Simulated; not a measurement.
# Electron–phonon scattering in CaSiB in the AlB2 type

The plan: relax CaSiB in the AlB2 type, check its phonons, and, if the lattice is stable, compute its Eliashberg function and ρ(T).

Main program and level: unnamed code; DFT PBE, scalar-relativistic, plane waves, PAW; PAW set soft_1.

This is a report of a sequence of runs, with most program output left out.

The structure was built from a prototype and need not be the compound's stable phase.

## (1) The starting structure

It takes space group P-6m2 (No. 187, hexagonal). Conventional cell: a = 4.263 Å, b = 4.263 Å, c = 4.476 Å, α = 90.00°, β = 90.00°, γ = 120.00°. Ca has 6 B at 3.33 Å and 6 Si at 3.33 Å nearest. B has 3 Si at 2.46 Å and 6 Ca at 3.33 Å nearest. Nearest to Si lie 3 B at 2.46 Å and 6 Ca at 3.33 Å. Farther neighbours are not listed.

As a file:

```cif
data_structure
_symmetry_space_group_name_H-M 'P 1'
_symmetry_Int_Tables_number 1
_cell_length_a 4.2627
_cell_length_b 4.2628
_cell_length_c 4.4759
_cell_angle_alpha 90.000
_cell_angle_beta 90.000
_cell_angle_gamma 120.000
_cell_volume 70.44
loop_
_atom_site_label
_atom_site_type_symbol
_atom_site_fract_x
_atom_site_fract_y
_atom_site_fract_z
_atom_site_occupancy
Ca1 Ca 0.00000 0.00000 0.00000 1
B2 B 0.33333 0.66667 0.50000 1
Si3 Si 0.66667 0.33333 0.50000 1
```

## (2) Rough relaxation

The start is far from rest, so a relaxation with loose thresholds does the first part.

input.yaml reads:

```yaml
crystal:
  lattice:
    - [4.26275, 0.0, 0.0]
    - [-2.13138, 3.69165, 0.0]
    - [0.0, 0.0, 4.47589]
  atoms:
    - { symbol: Ca, position: [0.0, 0.0, 0.0] }
    - { symbol: B, position: [0.33333333, 0.66666667, 0.5] }
    - { symbol: Si, position: [0.66666667, 0.33333333, 0.5] }
kpoints:
  mp_grid: { grid: [6, 6, 4] }
hamiltonian:
  xc: pbe
  pseudopotentials: { kind: paw, paw: { folder: soft_1 } }
scf:
  occupations: { method: gaussian, width: 0.1 }
output:
  forces: true
  stress: true
  eigenvalues: true
relax:
  adjacent_minimum: "off"
  f_tol: 0.05
  max_steps: 80
  cell: { stress_tol: 0.5 }
```

Command:

```bash
dft run input.yaml --threads 4 --pin off --max-ram 12288MiB --backend cpu --events-out ev --progress --plain --runs-dir out
```

Wall time 5.6 s (4 threads of Arm Neoverse V1, shared host); peak memory 0.35 GiB; 20 s of CPU time.

The steps of the relaxation:

| step | energy less that of the first step (eV) | largest force component (eV/Å) | pressure (GPa) | volume (Å³) |
| --- | --- | --- | --- | --- |
| 1 | 0.0000 | 0.0000 | -16.35 | 70.44 |
| 2 | -0.9270 | 0.0000 | -16.09 | 62.93 |
| 3 | -1.7144 | 0.0000 | -12.55 | 56.09 |
| 4 | -2.1758 | 0.0000 | -4.47 | 49.80 |
| 5 | -2.2067 | 0.0000 | 2.22 | 47.28 |
| 6 | -2.2265 | 0.0000 | 0.08 | 47.71 |
| 7 | -2.2274 | 0.0000 | 0.05 | 47.84 |
| 8* | -2.2263 | 0.0000 | 0.03 | 47.84 |

Relaxation steps marked * repeat the geometry before them on a plane-wave basis chosen anew for their cell, so energy and pressure can jump there.

The run keeps the 12 symmetry operations that it works with, so distortions that break them were not tested.

| cell as run | before | after | change |
| --- | --- | --- | --- |
| a (Å) | 4.263 | 3.550 | -16.7 % |
| b (Å) | 4.263 | 3.550 | -16.7 % |
| c (Å) | 4.476 | 4.382 | -2.1 % |
| volume (Å³/atom) | 23.48 | 15.95 | -32.1 % |

The relaxed structure:

```cif
data_structure
_symmetry_space_group_name_H-M 'P 1'
_symmetry_Int_Tables_number 1
_cell_length_a 3.5505
_cell_length_b 3.5505
_cell_length_c 4.3819
_cell_angle_alpha 90.000
_cell_angle_beta 90.000
_cell_angle_gamma 120.000
_cell_volume 47.84
loop_
_atom_site_label
_atom_site_type_symbol
_atom_site_fract_x
_atom_site_fract_y
_atom_site_fract_z
_atom_site_occupancy
Ca1 Ca 0.00000 0.00000 0.00000 1
B2 B 0.33333 0.66667 0.50000 1
Si3 Si 0.66667 0.33333 0.50000 1
```

This step gave:

```yaml
pressure: 0.02524 GPa
volume_per_atom: 15.95 Å³/atom
metallic_on_mesh: yes
gap_on_the_k_mesh: 0 eV
```

The largest force is now zero by symmetry and the largest stress component 0.060 GPa.

## (3) Relaxation

The structure is brought to rest under this functional.

input.yaml, the sections that differ from step 2:

```yaml
crystal:
  lattice:
    - [3.5504880928, 2.4044e-06, 0.0]
    - [-1.7752461287, 3.074811682, 0.0]
    - [0.0, 0.0, 4.381895759]
  atoms:
    - { symbol: Ca, position: [0.0, 0.0, 0.0] }
    - { symbol: B, position: [0.3333333333, 0.6666666667, 0.5] }
    - { symbol: Si, position: [0.6666666667, 0.3333333333, 0.5] }
kpoints:
  mp_grid: { grid: [9, 9, 8] }
relax:
  adjacent_minimum: "off"
  f_tol: 0.005
  max_steps: 80
  cell: { stress_tol: 0.05 }
# hamiltonian, scf, output: as in step 2
```

It took 4.7 s on 4 threads; peak memory 0.37 GiB; 17 s of CPU time.

Relaxation path:

| step | energy less that of the first step (eV) | largest force component (eV/Å) | pressure (GPa) | volume (Å³) |
| --- | --- | --- | --- | --- |
| 1 | 0.0000 | 0.0000 | 0.01 | 47.84 |
| 2 | -0.0003 | 0.0000 | 0.19 | 47.66 |
| 3 | -0.0003 | 0.0000 | 0.02 | 47.76 |
| 4 | -0.0003 | 0.0000 | 0.02 | 47.76 |

The log counts 1 steps on a newly chosen plane-wave basis, not all of them marked here; energy and pressure can jump at such steps.

| conventional cell, symmetrised | before | after | change |
| --- | --- | --- | --- |
| a (Å) | 3.550 | 3.554 | +0.1 % |
| b (Å) | 3.550 | 3.554 | +0.1 % |
| c (Å) | 4.382 | 4.366 | -0.4 % |
| volume (Å³/atom) | 15.95 | 15.92 | -0.2 % |

Final coordinates:

```
Ca B Si
1.0
     3.55415    0.00000    0.00000
    -1.77708    3.07798    0.00000
     0.00000    0.00000    4.36554
Ca B Si
1 1 1
Direct
  0.00000 0.00000 0.00000
  0.33333 0.66667 0.50000
  0.66667 0.33333 0.50000
```

Numbers from this step:

```yaml
pressure: 0.02128 GPa
volume_per_atom: 15.92 Å³/atom
```

The largest force is now zero by symmetry and the largest stress component 0.030 GPa.

## (4) Tight relaxation

No force is left; the cell is relaxed once more with another smearing and tight thresholds.

input.yaml, the sections that differ from step 3:

```yaml
crystal:
  lattice:
    - [3.5541509776, 2.4069e-06, 0.0]
    - [-1.7770775732, 3.0779838321, 0.0]
    - [0.0, 0.0, 4.3655397305]
  atoms:
    - { symbol: Ca, position: [0.0, 0.0, 0.0] }
    - { symbol: B, position: [0.3333333333, 0.6666666667, 0.5] }
    - { symbol: Si, position: [0.6666666667, 0.3333333333, 0.5] }
kpoints:
  mp_grid: { grid: [9, 9, 6] }
scf:
  occupations: { method: methfessel_paxton, width: 0.2 }
relax:
  adjacent_minimum: "off"
  f_tol: 0.001
  max_steps: 60
  cell: { stress_tol: 0.01 }
# hamiltonian, output: as in step 3
```

The job ended after 3.9 s (4 threads; peak memory 0.35 GiB).

Little changed from the start: no atom moved by 0.005 Å and no cell edge by 0.1 %.

This step gave:

| Quantity | Value |
| --- | --- |
| pressure | -0.002829 GPa |

The largest force is now zero by symmetry and the largest stress component 0.0042 GPa, small enough for phonons.

## (5) Phonons by linear response: q 2×2×2, k 6×6×4

Couplings are defined for a stable lattice alone, so phonons come first.

input.yaml reads:

```yaml
crystal:
  lattice:
    - [3.5539886235, 2.4068e-06, 0.0]
    - [-1.7769963961, 3.0778432293, 0.0]
    - [0.0, 0.0, 4.3675145948]
  atoms:
    - { symbol: Ca, position: [0.0, 0.0, 0.0] }
    - { symbol: B, position: [0.3333333333, 0.6666666667, 0.5] }
    - { symbol: Si, position: [0.6666666667, 0.3333333333, 0.5] }
kpoints:
  mp_grid: { grid: [6, 6, 4] }
hamiltonian:
  xc: pbe
  pseudopotentials: { kind: paw, paw: { folder: soft_1 } }
scf:
  occupations: { method: methfessel_paxton, width: 0.2 }
output:
  eigenvalues: true
phonons:
  method: dfpt
  qmesh: [2, 2, 2]
  temperatures: { t_max: 1000, t_step: 50 }
  qpath:
    path:
      - [[0.0, 0.0, 0.0], [0.5, 0.0, 0.0], [0.33333333, 0.33333333, 0.0], [0.0, 0.0, 0.0], [0.0, 0.0, 0.5], [0.5, 0.0, 0.5], [0.33333333, 0.33333333, 0.5], [0.0, 0.0, 0.5]]
      - [[0.5, 0.0, 0.5], [0.5, 0.0, 0.0]]
      - [[0.33333333, 0.33333333, 0.5], [0.33333333, 0.33333333, 0.0]]
    npoints: 10
```

Elapsed: 20 s, on 4 threads; peak memory 0.45 GiB.

This step gave:

- zero point energy: 0.1884 eV/cell
- share of imaginary modes in the plain interpolation between solved wavevectors: 0
- highest frequency, solved or plainly interpolated: 711.2 cm⁻¹
- Debye temperature (second moment): 716 K

Solved on the 2×2×2 mesh alone; all other wavevectors are interpolated. The phonon branches at the labelled points (cm⁻¹):

| point | branch 1 | branch 2 | branch 3 | branch 4 | branch 5 | branch 6 | branch 7 | branch 8 | branch 9 |
| --- | --- | --- | --- | --- | --- | --- | --- | --- | --- |
| Γ | 0 | 0 | 0 | 216 | 232 | 232 | 304 | 711 | 711 |
| halfway | 124 | 130 | 192 | 245 | 248 | 290 | 315 | 683 | 688 |
| M | 175 | 182 | 231 | 262 | 274 | 286 | 436 | 644 | 649 |
| halfway | 194 | 196 | 228 | 255 | 287 | 308 | 429 | 628 | 652 |
| K | 210 | 216 | 223 | 240 | 290 | 350 | 419 | 614 | 651 |
| halfway | 140 | 156 | 200 | 255 | 261 | 286 | 334 | 674 | 681 |
| Γ | 0 | 0 | 0 | 216 | 232 | 232 | 304 | 711 | 711 |
| halfway | 93 | 93 | 129 | 212 | 216 | 216 | 282 | 707 | 707 |
| A | 164 | 164 | 173 | 173 | 207 | 222 | 227 | 702 | 702 |
| halfway | 178 | 184 | 197 | 212 | 255 | 258 | 325 | 674 | 679 |
| L | 189 | 192 | 195 | 261 | 284 | 298 | 445 | 636 | 641 |
| halfway | 178 | 182 | 213 | 284 | 301 | 311 | 433 | 621 | 645 |
| H | 174 | 177 | 224 | 284 | 305 | 368 | 411 | 608 | 645 |
| halfway | 174 | 187 | 195 | 247 | 263 | 268 | 343 | 666 | 672 |
| A | 164 | 164 | 173 | 173 | 207 | 222 | 227 | 702 | 702 |
| jump to L | 189 | 192 | 195 | 261 | 284 | 298 | 445 | 636 | 641 |
| halfway | 176 | 184 | 222 | 268 | 274 | 290 | 441 | 640 | 645 |
| M | 175 | 182 | 231 | 262 | 274 | 286 | 436 | 644 | 649 |
| jump to H | 174 | 177 | 224 | 284 | 305 | 368 | 411 | 608 | 645 |
| halfway | 192 | 196 | 217 | 269 | 298 | 360 | 415 | 611 | 648 |
| K | 210 | 216 | 223 | 240 | 290 | 350 | 419 | 614 | 651 |

Lowest modes at the softest wavevector of the mesh. The modes at q = (0.000, 0.000, 0.500) (shares of kinetic energy by element, %):

| mode | frequency (cm⁻¹) | Ca % | B % | Si % |
| --- | --- | --- | --- | --- |
| 1 | 163.6 | 0 | 28 | 72 |
| 2 | 163.6 | 0 | 28 | 72 |
| 3 | 173.1 | 100 | 0 | 0 |
| 4 | 173.1 | 100 | 0 | 0 |
| 5 | 206.7 | 0 | 78 | 22 |
| 6 | 222.5 | 0 | 22 | 78 |

Displacements in mode 2 (163.6 cm⁻¹), the largest set to 1, in the home cell (x, y, z of the real part, then of the imaginary part):
```
Ca1  0.00  0.00  0.00  0.00  0.00  0.00
B2   1.00  0.14  0.00  0.01 -0.05  0.00
Si3  1.00  0.14  0.00  0.01 -0.05  0.00
```

Displacements in mode 3 (173.1 cm⁻¹), the largest set to 1, in the home cell:
```
Ca1 1.00 0.00 0.00
B2  0.00 0.00 0.00
Si3 0.00 0.00 0.00
```

Among the solved wavevectors the lowest mode, translations apart, is 164 cm⁻¹, so these are real on this k mesh.

## (6) Electron–phonon run: q 2×2×2, k 6×6×4, scattering 8×8×8

The cheapest meshes give a first estimate and the cost of a run.

input.yaml, as its differences from that of step 5:

```diff
@@ -28 +28,6 @@
     npoints: 10
+  electrical_resistivity:
+    mesh: [8, 8, 8]
+    temperatures: [20.0, 50.0, 77.0, 100.0, 150.0, 200.0, 300.0, 400.0, 600.0, 800.0]
+  superconductivity: { mesh: [8, 8, 8], eliashberg_equations: false }
+  electron_occupations: "off"
```

The job ended after 32 s (4 threads; peak memory 0.66 GiB).

Numbers from this step:

| Item | Value |
| --- | --- |
| resistivity at 300 K | 22.95 μΩ cm, mean of the axes |
| coupling constant λ | 0.422 |
| density of states at the Fermi level | 0.5215 states/eV a spin and cell |
| log mean phonon energy ħω_log | 31.66 meV |
| transport coupling constant λ_tr | 0.4577, 0.4577, 0.5 (xx, yy, zz) |
| Drude plasma energy | 4.556, 4.556, 4.367 eV (xx, yy, zz) |
| resistivity times mean free path | 15.28, 15.28, 17.59 × 10⁻¹⁶ Ω m² (xx, yy, zz) |
| second-moment phonon energy ħω₂ | 37.52 meV |

Phonon-limited, linearised Boltzmann equation on a 8x8x8 mesh. Table of resistivity by temperature; values in μΩ cm:

| temperature (K) | along x | along z |
| --- | --- | --- |
| 20 | 3.5e-4 | 6.1e-4 |
| 50 | 0.158 | 0.170 |
| 77 | 1.08 | 1.20 |
| 100 | 2.58 | 3.00 |
| 150 | 7.02 | 8.59 |
| 200 | 11.8 | 14.7 |
| 300 | 21.2 | 26.4 |
| 400 | 30.1 | 37.4 |
| 600 | 46.8 | 58.3 |
| 800 | 62.5 | 78.7 |

Some states were left unconverged by the eigensolver. By its own test the run is not converged in the mesh. λ = 0.422 and 22.9 μΩ cm at 300 K. The run's own test puts 124 % between its two finest meshes on the component of the resistivity at 300 K that moves most, so it is not converged. By the run's own test λ moves by 16 % between its two finest scattering meshes.

## (7) Resistivity: q 3×3×2, k 9×9×6, scattering 12×12×8

The next rung changes the q mesh, which sets the reach of the force constants and couplings; the k mesh of the density and its response; the scattering mesh, which samples the Fermi surface; the phonon self-energy between the q points, now taken in.

input.yaml, as its differences from that of step 6:

```diff
@@ -10,3 +10,3 @@
 kpoints:
-  mp_grid: { grid: [6, 6, 4] }
+  mp_grid: { grid: [9, 9, 6] }
 hamiltonian:
@@ -20,3 +20,3 @@
   method: dfpt
-  qmesh: [2, 2, 2]
+  qmesh: [3, 3, 2]
   temperatures: { t_max: 1000, t_step: 50 }
@@ -29,5 +29,4 @@
   electrical_resistivity:
-    mesh: [8, 8, 8]
+    mesh: [12, 12, 8]
     temperatures: [20.0, 50.0, 77.0, 100.0, 150.0, 200.0, 300.0, 400.0, 600.0, 800.0]
-  superconductivity: { mesh: [8, 8, 8], eliashberg_equations: false }
-  electron_occupations: "off"
+  superconductivity: { mesh: [12, 12, 8] }
```

Run time: 4.5 min. Hardware: 4 threads; peak memory 2.6 GiB; 18 min of CPU time.

Numbers from this step:

| Quantity | Value |
| --- | --- |
| zero point energy | 0.1862 eV/cell |
| highest frequency, solved or plainly interpolated | 699.4 cm⁻¹ |
| Debye temperature (second moment) | 706 K |
| resistivity at 300 K | 22.12 μΩ cm, mean of the axes |
| coupling constant λ | 0.4507 |
| density of states at the Fermi level | 0.5563 states/eV a spin and cell |
| log mean phonon energy ħω_log | 31.23 meV |
| transport coupling constant λ_tr | 0.472, 0.472, 0.548 (xx, yy, zz) |
| Drude plasma energy | 4.899, 4.899, 4.381 eV (xx, yy, zz) |
| resistivity times mean free path | 13.21, 13.21, 17.45 × 10⁻¹⁶ Ω m² (xx, yy, zz) |
| second-moment phonon energy ħω₂ | 36.94 meV |

The Eliashberg function α²F has structure finer than the step of the table below, so its rows give means over 2.5 meV, whole bins alone (the curve runs from 0.34 to 86.8 meV). Peaks (meV: height): α²F 21.44: 0.285, 26.20: 0.230, 31.65: 0.695, 83.37: 0.407; α²F tr 21.44: 0.307, 26.20: 0.292, 30.96: 0.818, 83.37: 0.414.

Table of Eliashberg function α²F by phonon energy; means over each step:

| phonon energy (meV) | α²F | α²F tr |
| --- | --- | --- |
| 2.5 | 0 | 0 |
| 5.0 | 1.4e-4 | 4.2e-5 |
| 7.5 | 8.2e-4 | 4.3e-4 |
| 10.0 | 0.00215 | 0.00127 |
| 12.5 | 0.00426 | 0.00310 |
| 15.0 | 0.00925 | 0.00813 |
| 17.5 | 0.0260 | 0.0257 |
| 20.0 | 0.104 | 0.113 |
| 22.5 | 0.220 | 0.258 |
| 25.0 | 0.175 | 0.224 |
| 27.5 | 0.182 | 0.213 |
| 30.0 | 0.518 | 0.590 |
| 32.5 | 0.576 | 0.624 |
| 35.0 | 0.358 | 0.356 |
| 37.5 | 0.121 | 0.110 |
| 40.0 | 0.0176 | 0.0160 |
| 42.5 | 0.0198 | 0.0145 |
| 45.0 | 0.0183 | 0.0121 |
| 47.5 | 0.0196 | 0.0132 |
| 50.0 | 0.0301 | 0.0225 |
| 52.5 | 0.0308 | 0.0222 |
| 55.0 | 0.00433 | 0.00349 |
| 57.5 | 0 | 0 |
| 60.0 | 0 | 0 |
| 62.5 | 0 | 0 |
| 65.0 | 0 | 0 |
| 67.5 | 0 | 0 |
| 70.0 | 0.00158 | 0.00161 |
| 72.5 | 0.0311 | 0.0410 |
| 75.0 | 0.0560 | 0.0910 |
| 77.5 | 0.0710 | 0.114 |
| 80.0 | 0.0915 | 0.122 |
| 82.5 | 0.226 | 0.248 |
| 85.0 | 0.105 | 0.102 |

Some states were left unconverged by the eigensolver. By its own test the run is not converged in the mesh. λ = 0.451 and 22.1 μΩ cm at 300 K, against 0.422 and 22.9 in the run with q 2×2×2, k 6×6×4, scattering 8×8×8 (+6.8 % and -3.6 %). The run's own test puts 123 % between its two finest meshes on the component of the resistivity at 300 K that moves most, more than that change.

## (8) Coupling and resistivity: scattering mesh 18×18×12

The next rung changes the scattering mesh, which samples the Fermi surface.

input.yaml, as its differences from that of step 7:

```diff
@@ -29,4 +29,4 @@
   electrical_resistivity:
-    mesh: [12, 12, 8]
+    mesh: [18, 18, 12]
     temperatures: [20.0, 50.0, 77.0, 100.0, 150.0, 200.0, 300.0, 400.0, 600.0, 800.0]
-  superconductivity: { mesh: [12, 12, 8] }
+  superconductivity: { mesh: [18, 18, 12] }
```

The job ended after 4.9 min (4 threads; peak memory 2.6 GiB).

This step gave:

```yaml
resistivity_at_300_k: 22.48 μΩ cm, mean of the axes
coupling_constant_lambda: 0.4305
density_of_states_at_the_fermi_level: 0.5275 states/eV a spin and cell
log_mean_phonon_energy_omega_log: 31.12 meV
transport_coupling_constant_lambda_tr: 0.4458, 0.4458, 0.5255 (xx, yy, zz)
drude_plasma_energy: 4.921, 4.921, 4.204 eV (xx, yy, zz)
resistivity_times_mean_free_path: 12.98, 12.98, 18.07 × 10⁻¹⁶ Ω m² (xx, yy, zz)
second_moment_phonon_energy_omega: 36.89 meV
```

Resistivity, by row:

| T (K) | ρ_xx (μΩ cm) | ρ_yy | ρ_zz | ρ by Ziman's lowest order, mean | ρ by relaxation times, mean | within 2 % of the coarser mesh |
| --- | --- | --- | --- | --- | --- | --- |
| 20 | 3.57e-4 | 3.57e-4 | 9.79e-4 | 0.001601 | 0.001194 | no |
| 50 | 0.1439 | 0.1439 | 0.2123 | 0.3192 | 0.1739 | yes |
| 77 | 0.9808 | 0.9808 | 1.512 | 1.709 | 1.145 | no |
| 100 | 2.321 | 2.321 | 3.73 | 3.563 | 2.695 | no |
| 150 | 6.141 | 6.141 | 10.34 | 8.35 | 7.147 | no |
| 200 | 10.23 | 10.23 | 17.38 | 13.34 | 11.91 | no |
| 300 | 18.31 | 18.31 | 30.81 | 23.15 | 21.2 | no |
| 400 | 26.1 | 26.1 | 43.46 | 32.61 | 30.05 | no |
| 600 | 41.01 | 41.01 | 67.32 | 50.78 | 46.85 | no |
| 800 | 55.4 | 55.4 | 89.93 | 68.32 | 62.85 | no |

Some states were left unconverged by the eigensolver. By its own test the run is not converged in the mesh. λ = 0.430 and 22.5 μΩ cm at 300 K, against 0.451 and 22.1 in the run with q 3×3×2, k 9×9×6, scattering 12×12×8 (-4.5 % and +1.6 %). The run's own test puts 6 % between its two finest meshes on the component of the resistivity at 300 K that moves most, more than that change.

[end of part 1 of 2]

[Logs are printed without paths, hosts, clocks, repeated set-up lines and the standing remarks that a program may print on its own settings, such as how far it seeks lower states.]

[Hosts, paths, dates, database ids (printed as entryN), source tags and the programs' standing remarks are cut or masked in the printed files.]
